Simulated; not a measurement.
# Stack of F-AlN-H chair under Sc2CCl2 MXene, unshifted in a perpendicular field, part 3 of 3

Aim: how the stack of F-AlN-H chair under Sc2CCl2 MXene, unshifted screens a field along its normal, and what the field does to its bands. A positive field points along +c.

Plane-wave DFT, PBE-D3(BJ), built-in PAW (the session's first sound run).

So far. Step 6 (Atoms held, field 0.1 V/Å): The dipole is -0.135 e·Å, 0.0823 e·Å from its value without field.

In doubt: Bader basins on short bonds can need a finer grid (step 8), which would bear on Bader charges.

## 7. Single point, field 0.2 V/Å

input.yaml

```yaml
crystal:
  lattice:
    - [3.3241561563, 0.0, 0.0]
    - [-1.6620780781, 2.8788036775, 0.0]
    - [0.0, 0.0, 30.2999838278]
  atoms:
    - { symbol: H, position: [0.6666666667, 0.3333333333, 0.2970298615] }
    - { symbol: "N", position: [0.6666666667, 0.3333333333, 0.3310695223] }
    - { symbol: Al, position: [0.3333333333, 0.6666666667, 0.3506337146] }
    - { symbol: F, position: [0.3333333333, 0.6666666667, 0.4049097841] }
    - { symbol: Cl, position: [0.3333333333, 0.6666666667, 0.5092144232] }
    - { symbol: Sc, position: [0.6666666667, 0.3333333333, 0.5645587487] }
    - { symbol: C, position: [0.0, 0.0, 0.6060148016] }
    - { symbol: Sc, position: [0.3333333333, 0.6666666667, 0.6468647364] }
    - { symbol: Cl, position: [0.6666666667, 0.3333333333, 0.7029701385] }
kpoints:
  mp_grid: { grid: [18, 18, 1] }
  band_path:
    path: [[0, 0, 0], [0.5, 0, 0], [0.33333333, 0.33333333, 0], [0, 0, 0]]
    npoints: 16
hamiltonian:
  xc: pbe
  dispersion: d3bj
scf:
  occupations: { method: fermi_dirac, width: 0.05 }
  convergence: { dr2_threshold: 1.0e-10 }
efield:
  axis: 3
  dipole_correction: true
  ramp_position: 0.9578
  ramp_width: 0.1079
  amplitude: 0.2
output:
  write_potential: true
  write_density: true
  volumetric_format: npy
```

Run with:

```console
$ dft run input.yaml --threads 2 --pin off --max-ram 3072MiB --backend cpu --events-out ev --progress --plain --runs-dir out
```

Numbers of over 12 decimals in the logs are rounded to 6 here.

The log of the run:

```text
[...]
Crystal: 9 atoms, lattice volume = 289.959 Å³
Basis set: ecut = 420 eV, 5777 PW (Γ)
Bands: 37, of which v1, the nominal top of the filled ones, is band 28 counted from 1 (27 counted from 0)
Symmetry: 6 space group operations
[...]
k-points: 37 of 324 (time reversal used)
[...]
k-point 0: bands = [... 24 lower, -1.2284, -0.3301, 0.5908, 0.8534, 0.8534, 1.7897, 2.9263, 3.3920, ... 5 higher]
  k-point 1: bands = [... 24 lower, -1.2499, -0.3002, 0.6882, 0.7259, 0.8213, 1.8732, 3.0121, 3.3415, ... 5 higher]
  k-point 2: bands = [... 24 lower, -1.3116, -0.2558, 0.4188, 0.7429, 0.9353, 2.1054, 3.1209, 3.2623, ... 5 higher]
  k-point 36: bands = [... 24 lower, -2.5720, -0.8695, -0.8540, 0.0219, 3.8371, 4.3087, 4.3302, 5.0940, ... 5 higher]
[key lines of the parts left out:]
SCF converged after 21 iterations
Free energy (F): -8439.969496 eV
Fermi energy:    0.815553 eV
Dipole field:    D = -0.029746 V/Å  (p = -0.047666 e·Å, saw-weighted, corrected)
```

The job ended after 55 s (2 threads of Arm Neoverse V1, shared host; peak memory 0.79 GiB; 1.8 min of CPU time).

The dipole is -0.0477 e·Å, 0.169 e·Å from its value without field.

## 8. Single point, field 0.3 V/Å

input.yaml, as its differences from that of step 7:

```diff
@@ -29,6 +29,8 @@
   dipole_correction: true
-  ramp_position: 0.9578
-  ramp_width: 0.1079
-  amplitude: 0.2
+  ramp_position: 0.9554
+  ramp_width: 0.1127
+  amplitude: 0.3
 output:
+  dos: { projected: true, e_range: [-6, 5] }
+  bader: true
   write_potential: true
@@ -36 +38,2 @@
   volumetric_format: npy
+  elf: true
```

The log of the run:

```text
[...]
Crystal: 9 atoms, lattice volume = 289.959 Å³
Basis set: ecut = 420 eV, 5777 PW (Γ)
Bands: 37, of which v1, the nominal top of the filled ones, is band 28 counted from 1 (27 counted from 0)
Symmetry: 6 space group operations
[...]
k-points: 37 of 324 (time reversal used)
[...]
--- Bader charges: 9 sites ---
  site symbol  charge [e]  shift [e]
     0      H      0.2799     0.0041
     1      N     -1.9374     0.0038
     2     Al      2.4421     0.0016
     3      F     -0.8468     0.0013
     4     Cl     -0.6668     0.0002
     5     Sc      1.7255     0.0005
     6      C     -2.0364     0.0004
     7     Sc      1.7225     0.0004
     8     Cl     -0.6827     0.0002
  estimated error of the sums over rays = 4.9e-4 e
[key lines of the parts left out:]
SCF converged after 18 iterations
Free energy (F): -8439.969257 eV
Fermi energy:    0.700641 eV
Dipole field:    D = 0.027416 V/Å  (p = 0.043932 e·Å, saw-weighted, corrected)
```

Wall time 1.7 min (2 threads); peak memory 0.8 GiB.

The dipole is 0.0439 e·Å, 0.261 e·Å from its value without field.

## 9. Response, atoms held

This step: plane-wave DFT, PBE-D3(BJ), built-in PAW; response to a field along the normal, atoms held.

The dipoles give the slope, and the difference of two potentials shows where the field is screened.

This step gave:

```
equivalent conductor thickness p/(ε₀AE) : 15.43 Å
distance between the outer atoms        : 12.30 Å
```

Dipole of the cell against applied field:

```
applied field (V/Å)  dipole of the cell (e·Å)
             -0.050                    -0.257
              0.000                    -0.217
              0.050                    -0.176
              0.100                    -0.135
              0.200                   -0.0477
              0.300                    0.0439
```

Local field over the applied field, running mean. From the potentials at -0.05 and 0.05 V/Å; running mean over 2.5 Å. Local field over applied field against z:

```
z (Å)  local field over applied field
    5                           0.870
    6                           0.726
    7                           0.501
    8                           0.237
    9                          0.0506
   10                         -0.0198
   11                         -0.0282
   12                         -0.0369
   13                         -0.0500
   14                         -0.0513
   15                         -0.0256
   16                        -0.00672
   17                         -0.0176
   18                         0.00250
   19                          0.0880
   20                           0.134
   21                           0.202
   22                           0.450
   23                           0.793
   24                           0.970
   25                           0.997
   26                           1.000
```

The induced electron density oscillates, so the rows of the table below give means over windows of 1 Å about each position, cut where the curve ends. Its maxima inside the range that stand out by 2 % of the span (Å: e/Å³ per V/Å): 7.9: 0.00172, 9.8: 2.1e-4, 10.8: 1.8e-4, 12.8: 2.4e-4, 17.3: 3.2e-4, 18.8: -3.2e-4, 20.5: 0.00162. Its minima: 9.4: 1.6e-5, 10.2: -1.9e-4, 11.5: -1.2e-4, 15.3: -3.1e-4, 18.4: -0.00122, 19.6: -0.00138, 22.2: -0.00383.

Electrons, planar mean, per unit field. Table of induced electron density by z; means over each step:

```
z (Å)  induced electron density (e/Å³ per V/Å)
    5                                   5.4e-4
    6                                  0.00102
    7                                  0.00151
    8                                  0.00164
    9                                   5.2e-4
   10                                   2.1e-5
   11                                   6.4e-5
   12                                   2.5e-5
   13                                   1.7e-4
   14                                  -1.0e-4
   15                                  -2.6e-4
   16                                   4.7e-6
   17                                   2.2e-4
   18                                  -4.1e-4
   19                                  -6.3e-4
   20                                   5.6e-5
   21                                  -1.2e-4
   22                                 -0.00309
   23                                 -0.00139
   24                                  -1.6e-4
   25                                  -1.3e-5
   26                                  -1.4e-6
```

By hand: between -0.05 and 0.05 V/Å the dipole changes by 0.08087 e·Å, a slope of 0.8087 e·Å²/V. A perfect conductor of thickness t has p = ε₀AEt, so t = 180.95 × 0.8087 / 9.570 = 15.29 Å (e/ε₀ = 180.95 V·Å, A in Å²).

The induced dipole is that of a conductor 15.43 Å thick.

## 10. The same run with other settings

This step: plane-wave DFT, PBE-D3(BJ), built-in PAW, but for the change named below.

A run with a changed input: it repeats the earlier run at 0.05 V/Å with hamiltonian.xc from pbe to rpbe and scf.convergence.dr2_threshold from 1e-10 to 1e-06.

input.yaml, as its differences from that of step 8:

```diff
@@ -21,3 +21,3 @@
 hamiltonian:
-  xc: pbe
+  xc: rpbe
   dispersion: d3bj
@@ -25,3 +25,3 @@
   occupations: { method: fermi_dirac, width: 0.05 }
-  convergence: { dr2_threshold: 1.0e-10 }
+  convergence: { dr2_threshold: 1.0e-06 }
 efield:
@@ -29,8 +29,6 @@
   dipole_correction: true
-  ramp_position: 0.9554
-  ramp_width: 0.1127
-  amplitude: 0.3
+  ramp_position: 0.97
+  ramp_width: 0.06
+  amplitude: 0.05
 output:
-  dos: { projected: true, e_range: [-6, 5] }
-  bader: true
   write_potential: true
@@ -38,2 +36 @@
   volumetric_format: npy
-  elf: true
```

The log of the run:

```text
[...]
Crystal: 9 atoms, lattice volume = 289.959 Å³
Basis set: ecut = 420 eV, 5777 PW (Γ)
Bands: 37, of which v1, the nominal top of the filled ones, is band 28 counted from 1 (27 counted from 0)
Symmetry: 6 space group operations
[...]
k-points: 37 of 324 (time reversal used)
[...]
SCF iter   1: F=—  HF=-8478.661810 eV  |F-HF|=—  |Δ(HF+E_count)|=         —  Δρ=7.91e-2  dr2=3.20e1  ethr=3.10e-3  p=0.036 e·Å  D=2.27e-2 V/Å  ΔV_dip=-0.69 eV  dr2_dipole=3.06e-1  V_vac-E_F(+/−)=9.03/8.33 eV  ⟨swp⟩=7.5  Hψ=6455  notcnv=0  defer=12
[...]
SCF iter  23: F=-8470.889611 eV  HF=-8470.889612 eV  |F-HF|=3.15e-7  |Δ(HF+E_count)|=   1.83e-6  Δρ=2.47e-6  dr2=2.27e-7  ethr=1.79e-9  p=-0.175 e·Å  D=-1.09e-1 V/Å  ΔV_dip=3.31 eV  dr2_dipole=1.20e-7  V_vac-E_F(+/−)=6.08/1.38 eV  ⟨swp⟩=13.9  Hψ=6113  notcnv=0
SCF 1 converged in 23 iterations: F = -8470.889611 eV  dr2 = 2.27e-7
[...]
SCF converged after 23 iterations
Free energy (F): -8470.889611 eV
[...]
Internal energy: -8470.882482 eV  (E = F + TS)
E sigma→0 (E₀):  -8470.886047 eV
Entropy (-TS):   -0.007129 eV (-0.792 meV/atom)
Fermi energy:    1.124652 eV
Dipole field:    D = -0.109752 V/Å  (p = -0.175867 e·Å, saw-weighted, corrected)
Work function:   not extracted (applied field tilts the vacuum); planar V_es + V_field profile in the machine report
[...]
--- Band table (eV; the first three rows and the last of 37) ---
  k-point 0: bands = [... 24 lower, -0.9763, -0.0395, 0.9380, 1.1445, 1.1445, 2.2780, 3.2419, 3.7208, ... 5 higher]
  k-point 1: bands = [... 24 lower, -0.9975, -0.0112, 1.0188, 1.0375, 1.1136, 2.3605, 3.3263, 3.6715, ... 5 higher]
  k-point 2: bands = [... 24 lower, -1.0581, 0.0322, 0.7186, 1.0378, 1.2861, 2.5900, 3.4513, 3.5739, ... 5 higher]
  k-point 36: bands = [... 24 lower, -2.2971, -0.5713, -0.5548, 0.3163, 4.1639, 4.6253, 4.6520, 5.4139, ... 5 higher]
```

The job ended after 63 s (2 threads; peak memory 0.79 GiB; 2.1 min of CPU time).

This step gave:

- energy at zero smearing: -8470.8860 eV
- dipole along the normal: -0.1759 e·Å

The electronic bands at the labelled points (eV, zero at the Fermi level):

```
  point  band 25  band 26  band 27  band 28  band 29  band 30  band 31  band 32
      Γ    -2.10    -1.16    -0.19     0.02     0.02     1.15     2.12     2.60
halfway    -2.44    -1.26    -1.02    -0.26     1.11     1.53     2.45     3.30
      M    -2.74    -2.06    -0.92    -0.31     0.75     2.65     3.83     3.97
halfway    -3.32    -1.97    -1.04    -0.87     1.76     3.45     3.95     4.04
      K    -3.42    -1.70    -1.68    -0.81     3.04     3.50     3.53     4.29
halfway    -2.71    -1.35    -1.06    -0.59     1.48     2.11     2.54     2.86
      Γ    -2.10    -1.16    -0.19     0.02     0.02     1.15     2.12     2.60
```

```
                     quantity  this run  earlier run  difference
dipole along the normal (e·Å)   -0.1759      -0.1762      2.9e-4
```

The dipole moves by under 0.5 % or 5e-5 e·Å. The run took 23 SCF cycles against 26.

Of the bands kept, 2 cross the Fermi level on this path.

## 11. The same run with other settings

This step: plane-wave DFT, PBE-D3(BJ), built-in PAW.

An input spoilt on purpose, to show how the run answers: it repeats the earlier run at 0.05 V/Å with efield.axis from 3 to 1, and scf.max_iter set to 50.

input.yaml, as its differences from that of step 10:

```diff
@@ -21,3 +21,3 @@
 hamiltonian:
-  xc: rpbe
+  xc: pbe
   dispersion: d3bj
@@ -25,5 +25,6 @@
   occupations: { method: fermi_dirac, width: 0.05 }
-  convergence: { dr2_threshold: 1.0e-06 }
+  convergence: { dr2_threshold: 1.0e-10 }
+  max_iter: 50
 efield:
-  axis: 3
+  axis: 1
   dipole_correction: true
```

The log of the run:

```text
Engine: dft, aarch64-unknown-linux-gnu
Pseudopotentials: kind: paw
Pseudopotential: H, paw, valence charge 1, recommended cutoff 420 eV (normal), H.paw
Pseudopotential: N, paw, valence charge 5, recommended cutoff 420 eV (normal), N.paw
Pseudopotential: Al, paw, valence charge 3, recommended cutoff 420 eV (normal), Al.paw
Pseudopotential: F, paw, valence charge 7, recommended cutoff 420 eV (normal), F.paw
Pseudopotential: Cl, paw, valence charge 7, recommended cutoff 420 eV (normal), Cl.paw
Pseudopotential: Sc, paw, valence charge 11, recommended cutoff 420 eV (normal), Sc.paw
Pseudopotential: C, paw, valence charge 4, recommended cutoff 420 eV (normal), C.paw
Functional definition: PBE
  parameter kappa = 0.804
  parameter beta = 0.066725
  exchange = pbe_x(kappa = kappa, mu = beta*pi^2/3)
  correlation = pbe_c(beta = beta)
Crystal: 9 atoms, lattice volume = 289.959 Å³
Basis set: ecut = 420 eV, 5777 PW (Γ)
Bands: 37, of which v1, the nominal top of the filled ones, is band 28 counted from 1 (27 counted from 0)
Symmetry: 2 space group operations
k-points: 91 of 324 (time reversal used)
Non-local potential: H, projectors of the file, l = 0: 2, l = 1: 1
Non-local potential: N, projectors of the file, l = 0: 2, l = 1: 2, l = 2: 1
Non-local potential: Al, projectors of the file, l = 0: 2, l = 1: 2, l = 2: 1
Non-local potential: F, projectors of the file, l = 0: 2, l = 1: 2, l = 2: 1
Non-local potential: Cl, projectors of the file, l = 0: 2, l = 1: 2, l = 2: 2
Non-local potential: Sc, projectors of the file, l = 0: 3, l = 1: 2, l = 2: 3, l = 3: 1
Non-local potential: C, projectors of the file, l = 0: 2, l = 1: 2, l = 2: 1
PAW form: soft (Blöchl's): semilocal exchange-correlation on the pseudo side does not see the compensation charge
PAW one-centre angular grid: H, 110 points (default); XC on 64 Gauss nodes
PAW one-centre angular grid: N, 110 points (default); XC on 64 Gauss nodes
PAW one-centre angular grid: Al, 110 points (default); XC on 64 Gauss nodes
PAW one-centre angular grid: F, 110 points (default); XC on 64 Gauss nodes
PAW one-centre angular grid: Cl, 110 points (default); XC on 64 Gauss nodes
PAW one-centre angular grid: Sc, 590 points (default); XC on 64 Gauss nodes
PAW one-centre angular grid: C, 110 points (default); XC on 64 Gauss nodes
Initial density: superposition of atomic densities (neutral atoms: chi_scale 0, normalization atom, screened), built separately for each of the 2 bonded fragments (scf.initial_density.interfragment_charge_transfer: auto; true builds it for the cell as a whole; a typed value also counts as a typed key of the start: scf.initial_density.chi_scale says what that changes, if anything)
Initial wavefunctions: pseudopotential atomic-orbital guess
Functional: x = pbe(κ = 0.804, μ = 0.219515), c = pbe(β = 0.066725)
Error: efield: ion 6 (C) at fractional coordinate 0.0000 along the field axis lies inside the sawtooth ramp with 2 of the planes that the density is read on at each end, [0.8867, 0.1133] — the ramp must sit in vacuum (an ion there feels the fictitious reversed slope); set or move the ramp (efield.ramp_position / ramp_width) or move the geometry
```

The job ended after 0.65 s (2 threads; peak memory 0.64 GiB).

The program refused the input before any cycle.

The program's message: “Error: efield: ion 6 (C) at fractional coordinate 0.0000 along the field axis lies inside the sawtooth ramp with 2 of the planes that the density is read on at each end, [0.8867, 0.1133] — the ramp mu …”

The fault put into the input: the field along an axis without vacuum.

## 12. Results

| Property | Result |
| --- | --- |
| gap without field | none |
| work function, upper face | 5.83 eV |
| step between the vacuum levels | 4.10 eV |
| equivalent conductor thickness, atoms held | 15.4 Å |

What this shows: The induced dipole equals that of a perfect conductor 15.43 Å thick, while the outer atoms lie 12.30 Å apart. The two faces differ: the vacuum level above lies 4.10 eV higher than the one below. There is no gap over 0.03 eV, with or without the field. The main runs have no spin polarisation; a magnetic state could lie lower and would change these results. In 4 runs of the series (0.1 V/Å, 0.2 V/Å, 0.3 V/Å and response) the program warns that electrons reach the sawtooth's ramp, which makes dipole and work function less sure. The MXene's terminations sit over the metal atoms of its far layer; the site over carbon or nitrogen, which some compounds prefer, was not run.

[Logs are printed without paths, hosts, clocks, repeated set-up lines and the standing remarks that a program may print on its own settings, such as how far it seeks lower states.]

[Hosts, paths, dates, database ids (printed as entryN), source tags and the programs' standing remarks are cut or masked in the printed files.]

[Maps of the electrostatic potential energy from the program leave out the sawtooth potential of an applied field or a dipole correction, so their vacuum need not be flat; planar profiles and work functions include it.]
